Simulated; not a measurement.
# How the conductance of ZrN/AlN/HfN changes with thickness, part 2 of 7

How fast does the current through ZrN/AlN/HfN fall with each added layer? The lower electrode is ZrN rock salt(111), the upper one HfN rock salt(111); the barrier is AlN wurtzite(0001) (whole bilayers). In the first transport cell, after relaxation, the nearest pair of electrode and barrier is N–Al at 2.63 Å, at a slant, at the lower face and Hf–N at 2.12 Å, along the normal, at the upper one. All share a net of side 3.253 Å, which strains the lower electrode by +0.0 %, the upper one by +1.6 % and the barrier by +3.9 %, against typed lattice constants near PBE's. The first steps treat the bulk electrodes alone.

PBE DFT, plane waves, PAW files (the session's first sound run).

So far: The starting structure; The strained electrode, electrode ZrN rock salt(111).

### Step 3. The strained electrode, electrode HfN rock salt(111)

System of this step: HfN. It takes space group R-3m (No. 166, trigonal). The conventional cell has a = 3.253 Å, b = 3.253 Å, c = 7.761 Å, α = 90.00°, β = 90.00°, γ = 120.00°. Hf has 6 N at 2.28 Å nearest. Nearest to N lie 6 Hf at 2.28 Å. Farther neighbours and most contacts between anions are not listed.

The electrode is held to the junction's net and relaxed along the normal; its spacing is used for the ideal lead layers.

Input file input.yaml:

```yaml
crystal:
  lattice:
    - [3.253, 0.0, 0.0]
    - [-1.6265, 2.8171806385, 0.0]
    - [0.0, 0.0, 7.7607901758]
  atoms:
    - { symbol: Hf, position: [0.0, 0.0, 0.0] }
    - { symbol: "N", position: [0.3333333333, 0.6666666667, 0.1666666667] }
    - { symbol: Hf, position: [0.6666666667, 0.3333333333, 0.3333333333] }
    - { symbol: "N", position: [0.0, 0.0, 0.5] }
    - { symbol: Hf, position: [0.3333333333, 0.6666666667, 0.6666666667] }
    - { symbol: "N", position: [0.6666666667, 0.3333333333, 0.8333333333] }
kpoints:
  mp_grid: { grid: [12, 12, 4] }
scf:
  occupations: { method: fermi_dirac, width: 0.1 }
  max_iter: 150
hamiltonian:
  xc: pbe
relax:
  f_tol: 0.01
  max_steps: 40
  cell: { fix: [a, b, angles] }
```

Started as:

```sh
$ dft run input.yaml --threads 4 --pin off --max-ram 12288MiB --backend cpu --events-out ev --progress --plain --runs-dir out
```

Numbers of over 12 decimals in the logs are rounded to 6 here.

What it wrote:

```text
[...]
Crystal: 6 atoms, lattice volume = 71.122 Å³
Basis set: ecut = 420 eV, 1381 PW (Γ), exchange–correlation on 48×48×108 points (8 copies of the dense FFT grid, shifted against one another)
Bands: 56, of which v1, the nominal top of the filled ones, is band 47 counted from 1 (46 counted from 0)
Symmetry: 36 space group operations
[...]
k-points: 69 of 576
[...]
SCF iter   1: F=—  HF=-48326.079077 eV  |F-HF|=—  |Δ(HF+E_count)|=         —  Δρ=5.85e-3  dr2=3.03e-2  ethr=1.77e-3  ⟨swp⟩=4.9  Hψ=11611  notcnv=0  defer=1
[...]
SCF iter   7: F=-48326.071482 eV  HF=-48326.071482 eV  |F-HF|=6.24e-9  |Δ(HF+E_count)|=   5.78e-8  Δρ=4.81e-6  dr2=1.78e-8  ethr=1.08e-10  ⟨swp⟩=6.1  Hψ=17088  notcnv=0
SCF 1 converged in 7 iterations: F = -48326.071482 eV  dr2 = 1.78e-8
[...]
relax step   1: F+E_penalty+E_count = -48326.07148175 eV  Δ(F+E_penalty+E_count) = +0.000e0 eV  max|allowed force component| = 1.877e-27 eV/Å  Δτ_max = 0.0000 Å  P = -2.046 GPa  Ω = 71.122 Å³  fix = [a, b, alpha, beta, gamma]  reactions: a -4.135, b -4.135 GPa  (7 SCF iters, dr2 threshold 1.00e-7 eV, accepted)
Crystal: 6 atoms, lattice volume = 71.838 Å³
Basis set: ecut = 420 eV, 1395 PW (Γ), exchange–correlation on 48×48×108 points (8 copies of the dense FFT grid, shifted against one another)
[...]
SCF iter   6: F=-48326.069343 eV  HF=-48326.069343 eV  |F-HF|=1.29e-7  |Δ(HF+E_count)|=   4.95e-7  Δρ=1.26e-5  dr2=9.89e-8  ethr=6.45e-10  ⟨swp⟩=5.0  Hψ=15138  notcnv=0
SCF 2 converged in 6 iterations: F = -48326.069343 eV  dr2 = 9.89e-8
relax step   2: F+E_penalty+E_count = -48326.06934281 eV  Δ(F+E_penalty+E_count) = +2.139e-3 eV  max|allowed force component| = 4.919e-27 eV/Å  Δτ_max = 0.0000 Å  P = -4.581 GPa  Ω = 71.838 Å³  energy of the carried Pulay correction = -2.074e-3 eV  fix = [a, b, alpha, beta, gamma]  (6 SCF iters, dr2 threshold 6.00e-7 eV, rejected (line search))
Crystal: 6 atoms, lattice volume = 71.466 Å³
[...]
SCF iter   9: F=-48326.072825 eV  HF=-48326.072825 eV  |F-HF|=0.00e0  |Δ(HF+E_count)|=  2.91e-11  Δρ=6.01e-8  dr2=1.89e-12  ethr=1.00e-12  ⟨swp⟩=4.8  Hψ=13894  notcnv=0
SCF 3 converged in 9 iterations: F = -48326.072825 eV  dr2 = 1.89e-12
relax step   3: F+E_penalty+E_count = -48326.07282502 eV  Δ(F+E_penalty+E_count) = -1.343e-3 eV  max|allowed force component| = 1.083e-28 eV/Å  Δτ_max = 0.0000 Å  P = -3.279 GPa  Ω = 71.466 Å³  energy of the carried Pulay correction = -9.975e-4 eV  fix = [a, b, alpha, beta, gamma]  reactions: a -4.949, b -4.949 GPa  (9 SCF iters, accepted)
[...]
relax step   4: F+E_penalty+E_count = -48326.07279754 eV  Δ(F+E_penalty+E_count) = +2.749e-5 eV  max|allowed force component| = 9.542e-28 eV/Å  Δτ_max = 0.0000 Å  P = -3.315 GPa  Ω = 71.476 Å³  energy of the carried Pulay correction = -1.027e-3 eV  fix = [a, b, alpha, beta, gamma]  reactions: a -4.973, b -4.973 GPa  (4 SCF iters, dr2 threshold 9.40e-9 eV, accepted)
[...]
SCF iter   5: F=-48326.073844 eV  HF=-48326.073844 eV  |F-HF|=4.37e-11  |Δ(HF+E_count)|=  8.00e-11  Δρ=1.96e-7  dr2=7.85e-12  ethr=1.00e-12  ⟨swp⟩=6.9  Hψ=17511  notcnv=0
SCF 5 converged in 5 iterations: F = -48326.073844 eV  dr2 = 7.85e-12
relax step   5: F+E_penalty+E_count = -48326.07384438 eV  Δ(F+E_penalty+E_count) = -1.047e-3 eV  max|allowed force component| = 1.277e-28 eV/Å  Δτ_max = 0.0000 Å  P = -3.297 GPa  Ω = 71.476 Å³  fix = [a, b, alpha, beta, gamma]  reactions: a -4.964, b -4.964 GPa  stress off target by 3.72e-2 GPa on what of the cell is left free  SCF on the basis re-selected at this cell (its energy is not comparable with the rows above)  (5 SCF iters)
basis re-selected at this cell: Δ(F+E_penalty+E_count) = -1.047e-3 eV, ΔP = +0.018 GPa vs the last step (what re-selecting the basis moved, of the pressure what is left beyond the Pulay correction that the steps carried, after the strain that the cell walked since its last selection, with what the two solves' SCF thresholds leave and, on support functions, any second-order correction that the steps lacked; it is no m [...]
SCF converged after 5 iterations
Free energy (F): -48326.073844 eV
[...]
Internal energy: -48326.015222 eV  (E = F + TS)
E sigma→0 (E₀):  -48326.044533 eV
Entropy (-TS):   -0.058623 eV (-9.770 meV/atom)
Fermi energy:    23.107195 eV
[...]
--- Stress (GPa, compression-positive) ---
       -4.963716       0.000000       0.000000
        0.000000      -4.963716       0.000000
        0.000000       0.000000       0.037166
  P = ⅓ Tr σ = -3.2968 GPa (-32.968 kbar)
--- Relaxed structure (4 steps of the walk, 3 accepted, 1 SCFs on fresh bases) ---
[...]
cell:  # Å, volume = 71.4758 Å³
    - [3.253000, 0, 0]
    - [-1.626500, 2.817181, 0]
    - [0, 0, 7.799378]
  atoms:
    - { symbol: Hf, position: [0, 0, 0] }
    - { symbol: N, position: [0.333333, 0.666667, 0.166667] }
    - { symbol: Hf, position: [0.666667, 0.333333, 0.333333] }
    - { symbol: N, position: [0, 0, 0.500000] }
    - { symbol: Hf, position: [0.333333, 0.666667, 0.666667] }
    - { symbol: N, position: [0.666667, 0.333333, 0.833333] }
```

Run time: 15 s. Hardware: 4 threads of Arm Neoverse V2, shared host; peak memory 0.54 GiB.

The steps of the relaxation:

| step | energy less that of the first step (eV) | largest force component (eV/Å) | pressure (GPa) | volume (Å³) |
| --- | --- | --- | --- | --- |
| 1 | 0.0000 | 0.0000 | -2.05 | 71.12 |
| 2 | 0.0021 | 0.0000 | -4.58 | 71.84 |
| 3 | -0.0013 | 0.0000 | -3.28 | 71.47 |
| 4 | -0.0013 | 0.0000 | -3.31 | 71.48 |
| 5* | -0.0024 | 0.0000 | -3.30 | 71.48 |

Relaxation steps marked * repeat the geometry before them on a plane-wave basis chosen anew for their cell, so energy and pressure can jump there. Relaxation step 2 was tried and not accepted.

The run keeps the 36 symmetry operations that it works with, so distortions that break them were not tested.

| conventional cell, symmetrised | before | after | change |
| --- | --- | --- | --- |
| a (Å) | 3.253 | 3.253 | -0.0 % |
| b (Å) | 3.253 | 3.253 | -0.0 % |
| c (Å) | 7.761 | 7.799 | +0.5 % |
| volume (Å³/atom) | 11.85 | 11.91 | +0.5 % |

Final coordinates:

```xyz
6
Lattice="3.2530 0.0000 0.0000 -1.6265 2.8172 0.0000 0.0000 0.0000 7.7994" Properties=species:S:1:pos:R:3 pbc="T T T"
Hf    0.0000    0.0000    0.0000
N     0.0000    1.8781    1.2999
Hf    1.6265    0.9391    2.5998
N     0.0000    0.0000    3.8997
Hf    0.0000    1.8781    5.1996
N     1.6265    0.9391    6.4995
```

This step gave:

- free energy: -48326.0738 eV
- Fermi energy: 23.11 eV
- pressure: -3.297 GPa

The cell grew by 0.5 % in volume.

(Part 2 of 7 ends here.)

[Logs are printed without paths, hosts, clocks, repeated set-up lines and the standing remarks that a program may print on its own settings, such as how far it seeks lower states.]

[Hosts, paths, dates, database ids (printed as entryN), source tags and the programs' standing remarks are cut or masked in the printed files.]
